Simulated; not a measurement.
## What other settings do to the phonons of TiSn (model cell, started as NiAs type)

Wanted: the effect of changed and faulty phonon settings on TiSn (model cell, started as NiAs type).

Calculated with an electronic-structure code; DFT PBEsol, scalar-relativistic, plane waves, PAW.

The structure was built from a prototype and need not be the compound's stable phase.

**1. Starting point**

It takes space group P6_3/mmc (No. 194, hexagonal). The conventional cell has a = 3.826 Å, b = 3.826 Å, c = 6.767 Å, α = 90.00°, β = 90.00°, γ = 120.00°. Ti has 6 Sn at 2.78 Å nearest. Nearest to Sn lie 6 Ti at 2.78 Å. Farther neighbours are not listed.

**2. Response at finite wavevector**

The cell comes from relaxations at this level that are not shown. The mesh has a single point along some directions, so zone-edge points there are not solved. Linear response on a 2×2×1 q mesh gives force constants as far as a supercell of that size would.

File input.yaml:

```yaml
crystal:
  lattice:
    - [3.8261429115, 0.0, 0.0]
    - [-1.9130714558, 3.3135369599, 0.0]
    - [0.0, 0.0, 6.7669923696]
  atoms:
    - { symbol: Ti, position: [0.0, 0.0, 0.0] }
    - { symbol: Ti, position: [0.0, 0.0, 0.5] }
    - { symbol: Sn, position: [0.3333333333, 0.6666666667, 0.25] }
    - { symbol: Sn, position: [0.6666666667, 0.3333333333, 0.75] }
kpoints:
  mp_grid: { grid: [12, 12, 6] }
hamiltonian:
  xc: pbesol
scf:
  occupations: { method: methfessel_paxton, width: 0.15 }
output:
  eigenvalues: true
phonons:
  method: dfpt
  qmesh: [2, 2, 1]
  temperatures: { t_max: 1000, t_step: 50 }
  qpath:
    path:
      - [[0.0, 0.0, 0.0], [0.5, 0.0, 0.0], [0.33333333, 0.33333333, 0.0], [0.0, 0.0, 0.0], [0.0, 0.0, 0.5], [0.5, 0.0, 0.5], [0.33333333, 0.33333333, 0.5], [0.0, 0.0, 0.5]]
      - [[0.5, 0.0, 0.5], [0.5, 0.0, 0.0]]
      - [[0.33333333, 0.33333333, 0.5], [0.33333333, 0.33333333, 0.0]]
    npoints: 10
```

The run is started by

```console
dft run input.yaml --threads 4 --pin off --max-ram 7168MiB --backend cpu --events-out ev --progress --plain --runs-dir out
```

Numbers of over 12 decimals in the logs are rounded to 6 here.

What it wrote:

```text
Engine: dft, x86_64-unknown-linux-gnu
Pseudopotentials: kind: paw
Pseudopotential: Ti, paw, valence charge 12, recommended cutoff 420 eV (normal), Ti.paw
Pseudopotential: Sn, paw, valence charge 14, recommended cutoff 420 eV (normal), Sn.paw
Functional definition: PBEsol
  exchange = pbesol_x
  correlation = pbesol_c
Crystal: 4 atoms, lattice volume = 85.792 Å³
Basis set: ecut = 420 eV, 1643 PW (Γ), exchange–correlation on 54×54×96 points (8 copies of the dense FFT grid, shifted against one another)
Bands: 32, of which v1, the nominal top of the filled ones, is band 26 counted from 1 (25 counted from 0)
Symmetry: 24 space group operations
k-points: 76 of 864
Non-local potential: Ti, projectors of the file, l = 0: 3, l = 1: 2, l = 2: 3, l = 3: 1
Non-local potential: Sn, projectors of the file, l = 0: 2, l = 1: 2, l = 2: 2, l = 3: 2
PAW form: soft (Blöchl's): semilocal exchange-correlation on the pseudo side does not see the compensation charge
PAW frozen core: Ti, regenerated for the run's functional, and the local potential with it (the file was generated under x = pbe(κ = 0.804, μ = 0.219515), c = pbe(β = 0.066725))
PAW frozen core: Sn, regenerated for the run's functional, and the local potential with it (the file was generated under x = pbe(κ = 0.804, μ = 0.219515), c = pbe(β = 0.066725))
PAW one-centre angular grid: Ti, 590 points (default); XC on 64 Gauss nodes
PAW one-centre angular grid: Sn, 590 points (default); XC on 64 Gauss nodes
Initial density: superposition of atomic densities (neutral atoms: chi_scale 0, normalization atom), corrected by the library's trained network
Initial wavefunctions: pseudopotential atomic-orbital guess
Functional: x = pbesol(κ = 0.804, μ = 0.123457), c = pbesol(β = 0.046)
SCF iter   1: F=—  HF=-16847.911211 eV  |F-HF|=—  |Δ(HF+E_count)|=         —  Δρ=9.17e-3  dr2=8.67e-2  ethr=1.77e-3  ⟨swp⟩=5.9  Hψ=10351  notcnv=0
preconditioner: auto → Kerker (q_TF=auto, 2.510 Å⁻¹)  [metal: Δε(μ)=0.012 eV  Ē_g=14.128 eV  σ=0.150 eV  W_gap=0.07  n_scr=22 (ndim 8)  ℏωp=24.1 eV  f_vac=0.000  D(μ)=2.42/eV (n_scr^D=22)]
SCF iter   2: F=—  HF=-16847.895504 eV  |F-HF|=—  |Δ(HF+E_count)|=   1.57e-2  S|Δr|=    0.00e0  Δρ=3.36e-3  dr2=1.24e-2  ethr=1.67e-4  ⟨swp⟩=2.0  Hψ=3505  notcnv=0  defer=3
SCF iter   3: F=—  HF=-16847.892932 eV  |F-HF|=—  |Δ(HF+E_count)|=   2.57e-3  S|Δr|=    0.00e0  Δρ=1.20e-3  dr2=2.12e-3  ethr=2.38e-5  ⟨swp⟩=2.0  Hψ=2839  notcnv=0  defer=3
SCF iter   4: F=—  HF=-16847.892295 eV  |F-HF|=—  |Δ(HF+E_count)|=   6.37e-4  S|Δr|=    0.00e0  Δρ=2.69e-4  dr2=1.07e-4  ethr=4.07e-6  ⟨swp⟩=2.0  Hψ=3039  notcnv=0  defer=3
SCF iter   5: F=—  HF=-16847.892264 eV  |F-HF|=—  |Δ(HF+E_count)|=   3.19e-5  S|Δr|=    0.00e0  Δρ=8.59e-5  dr2=6.39e-6  ethr=2.07e-7  ⟨swp⟩=2.0  Hψ=3042  notcnv=0  defer=3
SCF iter   6: F=—  HF=-16847.892269 eV  |F-HF|=—  |Δ(HF+E_count)|=   5.05e-6  S|Δr|=    0.00e0  Δρ=2.36e-5  dr2=3.45e-7  ethr=1.23e-8  ⟨swp⟩=2.0  Hψ=3812  notcnv=0  defer=3
SCF iter   7: F=—  HF=-16847.892269 eV  |F-HF|=—  |Δ(HF+E_count)|=   4.95e-8  S|Δr|=    0.00e0  Δρ=5.08e-6  dr2=2.37e-8  ethr=6.63e-10  ⟨swp⟩=2.0  Hψ=3595  notcnv=0  defer=3
SCF iter   8: F=—  HF=-16847.892269 eV  |F-HF|=—  |Δ(HF+E_count)|=  4.84e-10  S|Δr|=    0.00e0  Δρ=9.49e-7  dr2=1.27e-9  ethr=4.55e-11  ⟨swp⟩=2.0  Hψ=2847  notcnv=0  defer=3
SCF iter   9: F=—  HF=-16847.892269 eV  |F-HF|=—  |Δ(HF+E_count)|=  2.00e-10  S|Δr|=    0.00e0  Δρ=2.62e-7  dr2=8.91e-11  ethr=2.44e-12  ⟨swp⟩=2.0  Hψ=2919  notcnv=0  defer=3
SCF iter  10: F=-16847.892269 eV  HF=-16847.892269 eV  |F-HF|=1.09e-11  |Δ(HF+E_count)|=  1.46e-11  S|Δr|=    0.00e0  Δρ=7.83e-8  dr2=4.21e-12  ethr=1.00e-12  ⟨swp⟩=6.2  Hψ=10036  notcnv=0
the search or the solves at the SCF's close seem to have found levels that the self-consistency loop had missed (the run counts 1). By its estimate they hold under 1e-12 electrons; where the run keeps them, the occupations were computed again with them
SCF 1 converged in 10 iterations: F = -16847.892269 eV  dr2 = 4.21e-12
  greatest PAW one-centre occupation: 0.999 electrons in one spin orbital (limit 2), on the Ti atom at site 0 (counted from 0), in its partial waves of l = 0
phonons: the bands overlap, so this run is a metal and interpolates without the dipole-dipole term. If the crystal is really an insulator or semiconductor, its LO-TO splitting is missing
NSCF: frozen V_eff on 76 k-points
NSCF: frozen V_eff on 242 k-points
DFPT response loops at q = (0, 0, 0) (fractional): preconditioner auto → Kerker (q_TF=auto, 2.510 Å⁻¹) (partly filled bands, converged f_vac=0.000); β = 1.00, the filter's whole step (`scf.mixing.beta` (0.50) is not read by the response loops under this deck's `scf.mixing.preconditioner`; to damp them name `kerker` or `kerker_dos`, under which they read `scf.mixing.beta`, and type it under 1.00, their step now; both keys bind the ground state too); Broyden in place of MSR1
NSCF: frozen V_eff on 484 k-points
DFPT response loops at q = (0, -0.5, 0) (fractional): mixed as the last ones told, above
SCF converged after 10 iterations
Stability not checked: this state was not tested for a lower state beside it, because cold or Methfessel-Paxton smearing, or corrected tetrahedra, fill the levels in a way that the test cannot read (fill_not_monotonic; see scf.lower_state_search)
Free energy (F): -16847.892269 eV
Harris-Foulkes:  -16847.892269 eV  (|F-HF|=1.09e-11)
Internal energy: -16847.895272 eV  (E = F + TS)
E sigma→0 (E₀):  -16847.893020 eV
Entropy (-TS):   0.003004 eV (0.751 meV/atom)
Fermi energy:    11.917409 eV
Step filling:    the computed levels leave a gap of 0.0000 eV = 0.0 smearing widths at the electron count; against every level under it full and every level over it empty, smearing changes F+E_penalty+E_count by +0.547 meV and its σ→0 estimate by -0.204 meV
--- Per-component energies (eV) ---
  E_band       = -470.567584
  E_kinetic    = 921.799719
  E_local      = -3388.149133  (includes V_loc(G=0)·N_el)
  E_nonlocal   = -39.862062
  E_hartree    = 1764.610808
  E_xc         = -952.548080
  E_vxc        = -438.068951  (∫ρ·V_xc dr)
  E_paw        = -10178.396129  (= ΣΔE_a)
  E_vpaw       = -1055.508935  (= ΣTr[D̂ρ^β])
  E_aug_tail   = 0.000221  (compensation charges beyond the density's cutoff)
  E_ewald      = -4976.199064
  E_core_change = 0.848448  (= ΣΔE_core)
  E_smearing   = 0.003004  (= −TS)
  E_closure    = -0.000000  (closes the sum)
  Σ components = -16847.892269   (vs F -16847.892269, Δ=0.00e0)
--- Band table (eV; the first three rows and the last of 76) ---
  k-point 0: bands = [... 22 lower, 10.8324, 11.1985, 12.2985, 12.2985, 12.3169, 12.3169, 13.1947, 13.1947, ... 2 higher]
  k-point 1: bands = [... 22 lower, 10.9078, 11.0996, 12.1721, 12.1721, 12.3569, 12.3569, 13.0807, 13.0807, ... 2 higher]
  k-point 2: bands = [... 22 lower, 11.1260, 11.1260, 11.8470, 11.8470, 12.4717, 12.4717, 12.8603, 12.8603, ... 2 higher]
  k-point 75: bands = [... 22 lower, 9.3875, 9.3875, 10.6289, 10.6289, 12.3186, 12.3186, 13.1824, 13.1824, ... 2 higher]
--- Phonons (Γ-DFPT): 4 representative perturbations + reference (Σ response iterations 12) ---
  ASR residual: 4.090e-5 → 0.000e0 eV/Å²; symmetrization residual: 1.115e-5 eV/Å²
  ASR residual per site (eV/Å²): 4.07e-5 4.07e-5 4.09e-5 4.09e-5
  Γ frequencies (cm⁻¹): 0.00 0.00 0.00 118.82 118.82 158.30 206.12 206.12 211.93 211.93 225.75 271.98
--- Phonons (arbitrary-q DFPT): 2 irreducible q on the 2×2×1 mesh ---
  q = [0.0000, 0.0000, 0.0000] (star 1, of the zone-centre solve; hermiticity 2.21e-6, symmetrization 8.15e-11): -0.00 0.00 0.00 118.82 118.82 158.30 206.12 206.12 211.93 211.93 225.75 271.98
  q = [0.0000, -0.5000, 0.0000] (star 3, 6 solved perturbations in 1242 linear systems a pass and spin channel, the states on 242 of 864 k-point pairs; hermiticity 1.80e-6, symmetrization 1.36e-10): 49.70 65.58 71.31 127.46 140.50 145.43 183.11 215.24 215.41 227.14 240.91 268.43
  sum rule: each row above includes the acoustic sum rule's correction from the zone centre's row sums; it moved no ω² by more than (0.48 cm⁻¹)²
  mesh force constants: q→R imaginary residual 2.01e-17; ASR residual 4.090e-5 → 0.000e0 eV/Å²; symmetrization residual 8.882e-15 eV/Å²
  interpolated dispersion: 93 rows × 12 modes
  density of states and harmonic sums: on the 20×20×9 q-mesh, interpolated from the force constants of a 2×2×1 supercell (no non-analytic term)
  largest difference from the sums on the solved wave vectors: F 1.54e-1 eV, S 2.19e-4 and C_V 6.46e-5 eV/K
  zero-point energy: 0.119910 eV/cell   skipped modes (ω ≤ 0): 3   left out of the sums: 6.94e-5 of the cell's modes: C_V's classical limit lies that fraction below 3 k_B per atom; for a crystal, a wire or a layer, F and S can be off by more, and a phonons.interpolated_qmesh denser along its periods is the remedy for the sampling
```

Wall time 5.9 min (4 threads of AMD EPYC 7R43, shared host); peak memory 2 GiB.

This step gave:

| Quantity | Value |
| --- | --- |
| volume per atom | 21.45 Å³ |
| gap on the k-mesh | 0 eV |
| sum-rule residual before enforcement | 4.09e-5 eV/Å² |
| point group | 6/mmm |
| highest optical mode at the zone centre (no LO-TO term) | 272.0 cm⁻¹ |
| lowest optical zone-centre mode | 118.8 cm⁻¹ |
| lowest mode on the q mesh (acoustic modes at Γ apart) | 49.7 cm⁻¹ |
| highest frequency at a solved wavevector (no LO-TO term at Γ) | 272.0 cm⁻¹ |

Frequencies (cm⁻¹) solved at each irreducible wavevector; negative means imaginary. Frequencies by wavevector, by row:

| q in reciprocal lattice units | star | mode 1 | mode 2 | mode 3 | mode 4 | mode 10 | mode 11 | mode 12 |
| --- | --- | --- | --- | --- | --- | --- | --- | --- |
| 0 0 0 | 1 | 0 | 0 | 0 | 118.8 | 211.9 | 225.8 | 272 |
| 0 -0.5 0 | 3 | 49.7 | 65.6 | 71.3 | 127.5 | 227.1 | 240.9 | 268.4 |

Symmetry leaves 2 wavevectors to solve. The lowest mode among them, the acoustic zeros apart, lies at q = (0, -0.5, 0) and is real, 49.7 cm⁻¹.

**3. Test: Gaussian smearing 0.01 eV**

The change under test: Gaussian smearing 0.01 eV. Smearing changes how the states near the Fermi level or the gap screen a displacement.

Changes to input.yaml since step 2:

```diff
@@ -15,3 +15,3 @@
 scf:
-  occupations: { method: methfessel_paxton, width: 0.15 }
+  occupations: { method: gaussian, width: 0.01 }
 output:
```

What it wrote:

```text
[...]
Crystal: 4 atoms, lattice volume = 85.792 Å³
Basis set: ecut = 420 eV, 1643 PW (Γ), exchange–correlation on 54×54×96 points (8 copies of the dense FFT grid, shifted against one another)
Bands: 32, of which v1, the nominal top of the filled ones, is band 26 counted from 1 (25 counted from 0)
[... 1 set-up line as in the run before ...]
k-points: 76 of 864
[...]
SCF iter   1: F=—  HF=-16847.911438 eV  |F-HF|=—  |Δ(HF+E_count)|=         —  Δρ=9.16e-3  dr2=8.55e-2  ethr=1.77e-3  ⟨swp⟩=6.6  Hψ=10956  notcnv=0
[...]
SCF iter   9: F=-16847.892898 eV  HF=-16847.892898 eV  |F-HF|=3.64e-12  |Δ(HF+E_count)|=  3.64e-12  Δρ=3.83e-8  dr2=9.14e-13  ethr=1.00e-12  ⟨swp⟩=10.0  Hψ=10783  notcnv=0
SCF 1 converged in 9 iterations: F = -16847.892898 eV  dr2 = 9.14e-13
[...]
NSCF: frozen V_eff on 76 k-points
[...]
SCF converged after 9 iterations
Free energy (F): -16847.892898 eV
[...]
Internal energy: -16847.892716 eV  (E = F + TS)
E sigma→0 (E₀):  -16847.892807 eV
Entropy (-TS):   -0.000183 eV (-0.046 meV/atom)
Fermi energy:    11.935462 eV
[...]
--- Band table (eV; the first three rows and the last of 76) ---
  k-point 0: bands = [... 22 lower, 10.8338, 11.1970, 12.3013, 12.3013, 12.3172, 12.3172, 13.1946, 13.1946, ... 2 higher]
  k-point 1: bands = [... 22 lower, 10.9092, 11.0984, 12.1747, 12.1747, 12.3572, 12.3572, 13.0806, 13.0806, ... 2 higher]
  k-point 2: bands = [... 22 lower, 11.1275, 11.1275, 11.8491, 11.8491, 12.4720, 12.4720, 12.8604, 12.8604, ... 2 higher]
  k-point 75: bands = [... 22 lower, 9.3860, 9.3860, 10.6297, 10.6297, 12.3198, 12.3198, 13.1816, 13.1816, ... 2 higher]
[...]
ASR residual: 4.959e-5 → 0.000e0 eV/Å²; symmetrization residual: 1.549e-5 eV/Å²
  ASR residual per site (eV/Å²): 2.02e-5 2.02e-5 4.96e-5 4.96e-5
[...]
--- Phonons (arbitrary-q DFPT): 2 irreducible q on the 2×2×1 mesh ---
[...]
interpolated dispersion: 93 rows × 12 modes
[...]
```

Elapsed: 3.6 min, on 4 threads; peak memory 2 GiB; 13 min of CPU time.

This step gave:

- sum-rule residual before enforcement: 4.96e-5 eV/Å²
- highest optical mode at the zone centre (no LO-TO term): 271.4 cm⁻¹
- lowest optical zone-centre mode: 117.8 cm⁻¹
- lowest mode on the q mesh (acoustic modes at Γ apart): 47.42 cm⁻¹
- highest frequency at a solved wavevector (no LO-TO term at Γ): 271.4 cm⁻¹

Frequencies (cm⁻¹) solved at each irreducible wavevector; negative means imaginary. Frequencies by wavevector, by row:

```csv
q in reciprocal lattice units,star,mode 1,mode 2,mode 3,mode 4,mode 10,mode 11,mode 12
0 0 0,1,0,0,0,117.8,211.9,211.9,271.4
0 -0.5 0,3,47.4,65.5,71.7,127.2,228.1,240.9,268.2
```

Patterns of degenerate modes are one choice out of their space. The modes at Γ (shares of kinetic energy by element, %):

```csv
mode,frequency (cm⁻¹),symmetry,Ti %,Sn %
1,0.0,acoustic,29,71
2,0.0,acoustic,29,71
3,0.0,acoustic,29,71
4,117.8,E2g,0,100
5,117.8,E2g,0,100
6,156.3,B1g,0,100
7,201.1,B2u,100,0
8,205.3,E2u,100,0
9,205.3,E2u,100,0
10,211.9,E1u,71,29
11,211.9,E1u,71,29
12,271.4,A2u,71,29
```

Displacements in mode 4 (117.8 cm⁻¹), the largest set to 1:
```
Ti1  0.00  0.00  0.00
Ti2  0.00  0.00  0.00
Sn3  0.26  1.00  0.00
Sn4 -0.26 -1.00  0.00
```

Displacements in mode 7 (201.1 cm⁻¹), the largest set to 1:
```
Ti1  0.00  0.00  1.00
Ti2  0.00  0.00 -1.00
Sn3  0.00  0.00  0.00
Sn4  0.00  0.00  0.00
```

With Gaussian smearing 0.01 eV the modes on the same q mesh, paired by rank, move by up to 13.9 cm⁻¹.

**4. Test: a key typed from memory**

The change under test: a key typed from memory. Against the base run the input also has no q mesh and a cap on SCF iterations.

input.yaml, the sections that differ from step 3:

```yaml
scf:
  occupations: { method: methfessel_paxton, width: 0.15 }
  max_iter: 60
phonons:
  method: dfpt
  qgrid: [2, 2, 2]
# crystal, kpoints, hamiltonian, output: as in step 3
```

What it wrote:

```text
Error: YAML parse error: error: line 22 column 3: unknown field `qgrid`, expected one of method, supercell, amplitude, qpath, qmesh, interpolated_qmesh, qpoints, eigenvectors, temperatures, dr2_threshold, exx_dynamical_matrix_threshold, symmetry_images, mixed_precision, dielectric, raman, dynamical_quadrupoles, non_analytic_term, field_mesh, carrier_screening, isolated, response_accuracy, lo_to_directions, rigid_moti [...]
  --> <input>:22:3
   |
20 | phonons:
21 |   method: dfpt
22 |   qgrid: [2, 2, 2]
   |   ^ unknown field `qgrid`, expected one of method, supercell, amplitude, qpath, qmesh, interpolated_qmesh, qpoints, eigenvectors, temperatures, dr2_threshold, exx_dynamical_matrix_threshold, symmetry_images, mixed_precision, dielectric, raman, dynamical_quadrupoles, non_analytic_term, field_mesh, carrier_screening, isolated, response_accuracy, lo_to_directions, rigid_motions, displaced_sites, displacement_patterns, masses, electron_phonon_deformation_potentials, third_order, lattice_thermal_conductivity, electrical_resistivity, superconductivity, electron_phonon_force_constants, electron_occupations, carrier_mobility, self_consistent, thermal_expansion, commensurate_couplings
```

Run time: 0.03 s. Hardware: 4 threads; peak memory 0.15 GiB.

The program refused the input before any cycle.

The program's message: “Error: YAML parse error: error: line 22 column 3: unknown field `qgrid`, expected one of method, supercell, amplitude, qpath, qmesh, interpolated_qmesh, qpoints, eigenvectors, temperatures, dr2_thresh …”

A key was misspelt on purpose.

**5. Summary of results**

```yaml
highest_optical_mode_at_the_zone_centre_no_lo_to_term_base: 272 cm⁻¹
lowest_optical_zone_centre_mode_base: 119 cm⁻¹
highest_optical_mode_at_the_zone_centre_no_lo_to_term_gaussian_smearing_0p01_ev: 271 cm⁻¹
lowest_optical_zone_centre_mode_gaussian_smearing_0p01_ev: 118 cm⁻¹
```

In words: With Gaussian smearing 0.01 eV the modes on the same q mesh, paired by rank, move by up to 13.9 cm⁻¹. With a key typed from memory the run was refused at the start: a misspelt key. The q mesh is too sparse to interpolate, so only the solved wavevectors are given. With no gap, or one that is small against the smearing, the frequencies hang on the k mesh and the smearing, most of all near Kohn anomalies. Spin-orbit coupling is left out, which can matter for the heavy elements here. The starting cell was built on a prototype and not taken from a measurement, so the phase need not exist. These are harmonic frequencies at zero temperature: anharmonic shifts, linewidths and thermal expansion are left out.

[Logs are printed without paths, hosts, clocks, repeated set-up lines and the standing remarks that a program may print on its own settings, such as how far it seeks lower states.]

[Hosts, paths, dates, database ids (printed as entryN), source tags and the programs' standing remarks are cut or masked in the printed files.]
